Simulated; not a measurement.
# Electron–phonon scattering in BaAlCu in the AlB2 type

Aim: how strongly do electrons couple to phonons in BaAlCu in the AlB2 type, and what resistivity does that give?

Method: DFT PBEsol, scalar-relativistic, plane waves, PAW; PAW set soft_1.

This is a report of a sequence of runs, with most program output left out.

The structure was built from a prototype and need not be the compound's stable phase.

## (1) The starting structure

It takes space group P-6m2 (No. 187, hexagonal). Conventional cell: a = 4.653 Å, b = 4.653 Å, c = 4.886 Å, α = 90.00°, β = 90.00°, γ = 120.00°. Ba has 6 Cu at 3.63 Å and 6 Al at 3.63 Å nearest. Al has 3 Cu at 2.69 Å and 6 Ba at 3.63 Å nearest. Cu has 3 Al at 2.69 Å and 6 Ba at 3.63 Å nearest. Farther neighbours are not listed.

## (2) Relaxing cell and atoms

The structure is brought to rest under this functional.

input.yaml reads:

```yaml
crystal:
  lattice:
    - [4.65329, 0.0, 0.0]
    - [-2.32664, 4.02987, 0.0]
    - [0.0, 0.0, 4.88595]
  atoms:
    - { symbol: Ba, position: [0.0, 0.0, 0.0] }
    - { symbol: Al, position: [0.33333333, 0.66666667, 0.5] }
    - { symbol: Cu, position: [0.66666667, 0.33333333, 0.5] }
kpoints:
  mp_grid: { grid: [9, 9, 6] }
hamiltonian:
  xc: pbesol
  pseudopotentials: { kind: paw, paw: { folder: soft_1 }, xc_functional: pbe }
scf:
  occupations: { method: gaussian, width: 0.1 }
output:
  forces: true
  stress: true
  eigenvalues: true
relax:
  adjacent_minimum: "off"
  f_tol: 0.005
  max_steps: 80
  cell: { stress_tol: 0.05 }
```

Started as:

```bash
dft run input.yaml --threads 4 --pin off --max-ram 12288MiB --backend cpu --events-out ev --progress --plain --runs-dir out
```

The job ended after 44 s (4 threads of Arm Neoverse V1, shared host; peak memory 0.51 GiB).

Step by step:

```tsv
step	energy less that of the first step (eV)	largest force component (eV/Å)	pressure (GPa)	volume (Å³)
1	0.0000	0.0000	-4.51	91.62
2	-0.1921	0.0000	-1.33	82.04
3	-0.2047	0.0000	0.37	78.61
4	-0.2055	0.0000	0.01	79.32
5	-0.2058	0.0000	0.00	79.36
6	-0.2062	0.0000	0.00	79.43
7	-0.2065	0.0000	0.00	79.47
8	-0.2032	0.0000	0.20	79.52
9	-0.2067	0.0000	-0.02	79.53
10	-0.2070	0.0000	-0.01	79.57
11	-0.2036	0.0000	0.11	79.67
12	-0.2072	0.0000	-0.01	79.60
13*	-0.2056	0.0000	-0.02	79.60
```

Relaxation steps marked * repeat the geometry before them on a plane-wave basis chosen anew for their cell, so energy and pressure can jump there. Relaxation steps 8, 11 were tried and not accepted.

The run keeps the 12 symmetry operations that it works with, so distortions that break them were not tested.

```tsv
conventional cell, symmetrised	before	after	change
a (Å)	4.653	4.316	-7.2 %
b (Å)	4.653	4.316	-7.2 %
c (Å)	4.886	4.933	+1.0 %
volume (Å³/atom)	30.54	26.53	-13.1 %
```

The relaxed structure:

```cif
data_structure
_symmetry_space_group_name_H-M 'P 1'
_symmetry_Int_Tables_number 1
_cell_length_a 4.3162
_cell_length_b 4.3162
_cell_length_c 4.9335
_cell_angle_alpha 90.000
_cell_angle_beta 90.000
_cell_angle_gamma 120.000
_cell_volume 79.60
loop_
_atom_site_label
_atom_site_type_symbol
_atom_site_fract_x
_atom_site_fract_y
_atom_site_fract_z
_atom_site_occupancy
Ba1 Ba 0.00000 0.00000 0.00000 1
Al2 Al 0.33333 0.66667 0.50000 1
Cu3 Cu 0.66667 0.33333 0.50000 1
```

Numbers from this step:

| Property | Result |
| --- | --- |
| pressure | -0.02116 GPa |
| volume per atom | 26.53 Å³/atom |
| metallic on mesh | yes |
| gap on the k-mesh | 0 eV |

The largest force is now zero by symmetry and the largest stress component 0.047 GPa.

## (3) Relaxing cell and atoms

The cell moved far, so the relaxation is started again from the new cell to confirm it.

input.yaml, the sections that differ from step 2:

```yaml
crystal:
  lattice:
    - [4.3162026937, -2.6776e-06, 0.0]
    - [-2.1580990279, 3.7379425194, 0.0]
    - [0.0, 0.0, 4.9334771004]
  atoms:
    - { symbol: Ba, position: [0.0, 0.0, 0.0] }
    - { symbol: Al, position: [0.3333333333, 0.6666666667, 0.5] }
    - { symbol: Cu, position: [0.6666666667, 0.3333333333, 0.5] }
# kpoints, hamiltonian, scf, output, relax: as in step 2
```

Wall time 6.5 s (4 threads); peak memory 0.47 GiB.

Little changed from the start: no atom moved by 0.005 Å and no cell edge by 0.1 %.

The largest force is now zero by symmetry and the largest stress component 0.047 GPa.

## (4) Relaxing tightly for phonons

No force is left; the cell is relaxed once more with another smearing and tight thresholds.

input.yaml, as its differences from that of step 3:

```diff
@@ -15,3 +15,3 @@
 scf:
-  occupations: { method: gaussian, width: 0.1 }
+  occupations: { method: methfessel_paxton, width: 0.2 }
 output:
@@ -22,4 +22,4 @@
   adjacent_minimum: "off"
-  f_tol: 0.005
-  max_steps: 80
-  cell: { stress_tol: 0.05 }
+  f_tol: 0.001
+  max_steps: 60
+  cell: { stress_tol: 0.01 }
```

Run time: 14 s. Hardware: 4 threads; peak memory 0.48 GiB.

The steps of the relaxation:

```tsv
step	energy less that of the first step (eV)	largest force component (eV/Å)	pressure (GPa)	volume (Å³)
1	0.0000	0.0000	-0.01	79.60
2	0.0000	0.0000	-0.01	79.59
3	0.0000	0.0000	0.01	79.56
4	0.0000	0.0000	0.01	79.58
5	0.0000	0.0000	0.01	79.58
```

The log counts 1 steps on a newly chosen plane-wave basis, not all of them marked here; energy and pressure can jump at such steps.

```tsv
conventional cell, symmetrised	before	after	change
a (Å)	4.316	4.310	-0.1 %
b (Å)	4.316	4.310	-0.1 %
c (Å)	4.933	4.946	+0.2 %
volume (Å³/atom)	26.53	26.53	-0.0 %
```

Final coordinates:

```xyz
3
Lattice="4.3105 0.0000 0.0000 -2.1552 3.7330 0.0000 0.0000 0.0000 4.9458" Properties=species:S:1:pos:R:3 pbc="T T T"
Ba    0.0000    0.0000    0.0000
Al    0.0000    2.4887    2.4729
Cu    2.1552    1.2443    2.4729
```

Numbers from this step:

| Property | Result |
| --- | --- |
| pressure | 0.006618 GPa |

The largest force is now zero by symmetry and the largest stress component 0.0072 GPa, small enough for phonons.

## (5) Lattice stability: q 2×2×2, k 4×4×4

Couplings are defined for a stable lattice alone, so phonons come first.

input.yaml reads:

```yaml
crystal:
  lattice:
    - [4.3104748046, -2.6741e-06, 0.0]
    - [-2.1552350864, 3.7329820202, 0.0]
    - [0.0, 0.0, 4.9457630848]
  atoms:
    - { symbol: Ba, position: [0.0, 0.0, 0.0] }
    - { symbol: Al, position: [0.3333333333, 0.6666666667, 0.5] }
    - { symbol: Cu, position: [0.6666666667, 0.3333333333, 0.5] }
kpoints:
  mp_grid: { grid: [4, 4, 4] }
hamiltonian:
  xc: pbesol
  pseudopotentials: { kind: paw, paw: { folder: soft_1 }, xc_functional: pbe }
scf:
  occupations: { method: methfessel_paxton, width: 0.2 }
output:
  eigenvalues: true
phonons:
  method: dfpt
  qmesh: [2, 2, 2]
  temperatures: { t_max: 1000, t_step: 50 }
  qpath:
    path:
      - [[0.0, 0.0, 0.0], [0.5, 0.0, 0.0], [0.33333333, 0.33333333, 0.0], [0.0, 0.0, 0.0], [0.0, 0.0, 0.5], [0.5, 0.0, 0.5], [0.33333333, 0.33333333, 0.5], [0.0, 0.0, 0.5]]
      - [[0.5, 0.0, 0.5], [0.5, 0.0, 0.0]]
      - [[0.33333333, 0.33333333, 0.5], [0.33333333, 0.33333333, 0.0]]
    npoints: 10
```

Elapsed: 46 s, on 4 threads; peak memory 0.6 GiB; 2.9 min of CPU time.

This step gave:

```yaml
zero_point_energy: 0.07058 eV/cell
share_of_imaginary_modes_in_the_plain_interpolation_between_solved_wavevectors: 0
highest_frequency_solved_or_plainly_interpolated: 255.2 cm⁻¹
debye_temperature_second_moment: 271 K
```

Solved on the 2×2×2 mesh alone; all other wavevectors are interpolated. The phonon branches at the labelled points (cm⁻¹):

```tsv
point	branch 1	branch 2	branch 3	branch 4	branch 5	branch 6	branch 7	branch 8	branch 9
Γ	0	0	0	88	88	89	184	247	247
halfway	33	49	70	84	89	108	184	238	250
M	48	70	79	88	90	140	182	225	253
halfway	58	72	79	84	91	141	182	226	251
K	70	75	79	80	91	143	181	228	249
halfway	41	55	72	83	91	115	183	236	250
Γ	0	0	0	88	88	89	184	247	247
halfway	23	23	61	79	79	91	176	249	249
A	39	39	65	65	87	94	167	250	250
halfway	53	56	71	78	83	115	169	244	250
L	60	65	68	80	89	140	171	237	250
halfway	54	54	72	82	100	140	171	233	253
H	46	52	73	86	107	142	171	229	255
halfway	52	62	63	83	89	120	169	241	251
A	39	39	65	65	87	94	167	250	250
jump to L	60	65	68	80	89	140	171	237	250
halfway	58	62	76	84	90	140	176	231	252
M	48	70	79	88	90	140	182	225	253
jump to H	46	52	73	86	107	142	171	229	255
halfway	58	68	73	81	102	142	176	228	252
K	70	75	79	80	91	143	181	228	249
```

Lowest modes at the softest wavevector of the mesh. Modes at q = (0.000, 0.000, 0.500), with each element's share of the kinetic energy:

```tsv
mode	frequency (cm⁻¹)	Ba %	Al %	Cu %
1	39.4	100	0	0
2	39.4	100	0	0
3	65.4	0	22	78
4	65.4	0	22	78
5	87.0	0	0	100
6	93.7	100	0	0
```

Displacements in mode 2 (39.4 cm⁻¹), the largest set to 1, in the home cell:
```
Ba1 0.00 1.00 0.00
Al2 0.00 0.00 0.00
Cu3 0.00 0.00 0.00
```

Displacements in mode 4 (65.4 cm⁻¹), the largest set to 1, in the home cell (x, y, z of the real part, then of the imaginary part):
```
Ba1  0.00  0.00  0.00  0.00  0.00  0.00
Al2 -0.09  0.81  0.00  0.06  0.01  0.00
Cu3 -0.12  1.00  0.00  0.08  0.01  0.00
```

Among the solved wavevectors the lowest mode, translations apart, is 39.4 cm⁻¹, so these are real on this k mesh.

## (6) Electron–phonon run: q 2×2×2, k 4×4×4, scattering 8×8×8

A first run on coarse meshes.

input.yaml, as its differences from that of step 5:

```diff
@@ -28 +28,6 @@
     npoints: 10
+  electrical_resistivity:
+    mesh: [8, 8, 8]
+    temperatures: [20.0, 50.0, 77.0, 100.0, 150.0, 200.0, 300.0, 400.0, 600.0, 800.0]
+  superconductivity: { mesh: [8, 8, 8], eliashberg_equations: false }
+  electron_occupations: "off"
```

Elapsed: 77 s, on 4 threads; peak memory 0.96 GiB; 4.8 min of CPU time.

This step gave:

* resistivity at 300 K: 58.32 μΩ cm, mean of the axes
* coupling constant λ: 0.6706
* density of states at the Fermi level: 1.478 states/eV a spin and cell
* log mean phonon energy ħω_log: 9.377 meV
* transport coupling constant λ_tr: 0.7441, 0.7441, 0.6665 (xx, yy, zz)
* Drude plasma energy: 4.658, 4.658, 2.721 eV (xx, yy, zz)
* resistivity times mean free path: 12.94, 12.94, 19 × 10⁻¹⁶ Ω m² (xx, yy, zz)
* second-moment phonon energy ħω₂: 13.66 meV

Some points of the scattering mesh along the symmetry lines, up to three branches each (those of largest λ), at most 39 rows; the frequencies are those of the scattering step, which can differ from the solved and plainly interpolated ones; single rows converge slowly. Mode couplings:

```tsv
q1	q2	q3	branch	ħω (meV)	λ_q	half width (meV)
0.375	0.25	0	1	8.17	0.104	0.0324
0.375	0.25	0	3	9.74	0.0872	0.0384
0.375	0.25	0	4	10.11	0.0966	0.0458
0	0	0.25	1	2.8	0.394	0.0143
0	0	0.25	2	2.8	0.394	0.0143
0	0	0.25	3	7.52	0.129	0.0337
0.375	0	0.5	1	7.26	0.16	0.039
0.375	0	0.5	4	10.03	0.144	0.0673
0.375	0	0.5	7	21.11	0.101	0.209
0	0	0.5	1	4.89	0.519	0.0576
0	0	0.5	2	4.89	0.519	0.0576
0	0	0.5	6	11.62	0.0676	0.0424
0.5	0	0	1	5.98	0.201	0.0333
0.5	0	0	3	9.84	0.0852	0.0383
0.5	0	0	7	22.57	0.0836	0.198
```

By its own test the run is not converged in the mesh. λ = 0.671 and 58.3 μΩ cm at 300 K. The run's own test puts 68 % between its two finest meshes on the component of the resistivity at 300 K that moves most, so it is not converged. By the run's own test λ moves by 13 % between its two finest scattering meshes.

## (7) Electron–phonon run: q 3×3×2, k 6×6×4, scattering 8×8×8

The next rung changes the q mesh, which sets the reach of the force constants and couplings; the k mesh of the density and its response.

input.yaml, as its differences from that of step 6:

```diff
@@ -10,3 +10,3 @@
 kpoints:
-  mp_grid: { grid: [4, 4, 4] }
+  mp_grid: { grid: [6, 6, 4] }
 hamiltonian:
@@ -20,3 +20,3 @@
   method: dfpt
-  qmesh: [2, 2, 2]
+  qmesh: [3, 3, 2]
   temperatures: { t_max: 1000, t_step: 50 }
@@ -31,3 +31,2 @@
     temperatures: [20.0, 50.0, 77.0, 100.0, 150.0, 200.0, 300.0, 400.0, 600.0, 800.0]
-  superconductivity: { mesh: [8, 8, 8], eliashberg_equations: false }
-  electron_occupations: "off"
+  superconductivity: { mesh: [8, 8, 8] }
```

It took 10 min on 4 threads; peak memory 5.8 GiB.

Numbers from this step:

* zero point energy: 0.06692 eV/cell
* highest frequency, solved or plainly interpolated: 250.2 cm⁻¹
* Debye temperature (second moment): 259 K
* resistivity at 300 K: 66.98 μΩ cm, mean of the axes
* coupling constant λ: 0.8049
* density of states at the Fermi level: 1.436 states/eV a spin and cell
* log mean phonon energy ħω_log: 7.934 meV
* transport coupling constant λ_tr: 0.8751, 0.8751, 0.7814 (xx, yy, zz)
* Drude plasma energy: 4.73, 4.73, 2.892 eV (xx, yy, zz)
* resistivity times mean free path: 12.58, 12.58, 19.37 × 10⁻¹⁶ Ω m² (xx, yy, zz)
* second-moment phonon energy ħω₂: 12.09 meV

The self-energy step met imaginary modes, so this run fell back to plain Fourier phonons and is not comparable with runs that kept it. Some states were left unconverged by the eigensolver. By its own test the run is not converged in the mesh. λ = 0.805 and 67.0 μΩ cm at 300 K, against 0.671 and 58.3 in the run with q 2×2×2, k 4×4×4, scattering 8×8×8 (+20.0 % and +14.8 %). N(E_F) moves by -2.8 % and the coupling-weighted phonon energy by -11.5 %; λ goes as N/ω², which would give +24.1 % if the matrix elements stayed. The run's own test puts 75 % between its two finest meshes on the component of the resistivity at 300 K that moves most, more than that change; on the next coarser mesh the mean ρ changes by +17.5 % between the two runs, against +14.8 % on the finest.

## (8) Electron–phonon run: scattering mesh 18×18×12

The next rung changes the scattering mesh, which samples the Fermi surface.

input.yaml, as its differences from that of step 7:

```diff
@@ -29,4 +29,4 @@
   electrical_resistivity:
-    mesh: [8, 8, 8]
+    mesh: [18, 18, 12]
     temperatures: [20.0, 50.0, 77.0, 100.0, 150.0, 200.0, 300.0, 400.0, 600.0, 800.0]
-  superconductivity: { mesh: [8, 8, 8] }
+  superconductivity: { mesh: [18, 18, 12] }
```

Wall time 12 min (4 threads); peak memory 5.8 GiB.

This step gave:

```yaml
resistivity_at_300_k: 67.14 μΩ cm, mean of the axes
coupling_constant_lambda: 0.9122
density_of_states_at_the_fermi_level: 1.604 states/eV a spin and cell
log_mean_phonon_energy_omega_log: 7.76 meV
transport_coupling_constant_lambda_tr: 0.9921, 0.9921, 0.9202 (xx, yy, zz)
drude_plasma_energy: 4.44, 4.44, 3.572 eV (xx, yy, zz)
resistivity_times_mean_free_path: 13.81, 13.81, 13.16 × 10⁻¹⁶ Ω m² (xx, yy, zz)
second_moment_phonon_energy_omega: 11.93 meV
```

The Eliashberg function α²F has structure finer than the step of the table below, so its rows give means over 1 meV, whole bins alone (the curve runs from 0.121 to 30.9 meV). Peaks (meV: height): α²F 5.9: 0.434, 9.3: 0.651, 16.8: 0.285, 18.8: 0.419, 19.7: 0.397, 26.8: 0.247, 30.7: 0.514; α²F tr 5.9: 0.407, 7.9: 0.376, 9.3: 0.750, 11.3: 0.286, 16.8: 0.421, 18.8: 0.671, 27.5: 0.315.

Table of Eliashberg function α²F by phonon energy; means over each step:

```tsv
phonon energy (meV)	α²F	α²F tr
1	0.00835	0.00255
2	0.0231	0.0140
3	0.0604	0.0531
4	0.131	0.120
5	0.261	0.239
6	0.390	0.369
7	0.278	0.298
8	0.268	0.309
9	0.440	0.497
10	0.280	0.315
11	0.164	0.192
12	0.0606	0.0790
13	0.0235	0.0228
14	0.0245	0.0237
15	0.0302	0.0306
16	0.0547	0.0638
17	0.199	0.310
18	0.240	0.381
19	0.356	0.543
20	0.273	0.327
21	0.0384	0.0548
22	0	0
23	0	0
24	0	0
25	0	0
26	0.0195	0.0178
27	0.209	0.244
28	0.147	0.180
29	0.0760	0.0747
30	0.141	0.114
```

The self-energy step met imaginary modes, so this run fell back to plain Fourier phonons and is not comparable with runs that kept it. Some states were left unconverged by the eigensolver. By its own test the run is not converged in the mesh. λ = 0.912 and 67.1 μΩ cm at 300 K, against 0.805 and 67.0 in the run with q 3×3×2, k 6×6×4, scattering 8×8×8 (+13.3 % and +0.2 %). N(E_F) moves by +11.7 % and the coupling-weighted phonon energy by -1.3 %; λ goes as N/ω², which would give +14.7 % if the matrix elements stayed.

[end of part 1 of 2]

[Logs are printed without paths, hosts, clocks, repeated set-up lines and the standing remarks that a program may print on its own settings, such as how far it seeks lower states.]

[Hosts, paths, dates, database ids (printed as entryN), source tags and the programs' standing remarks are cut or masked in the printed files.]
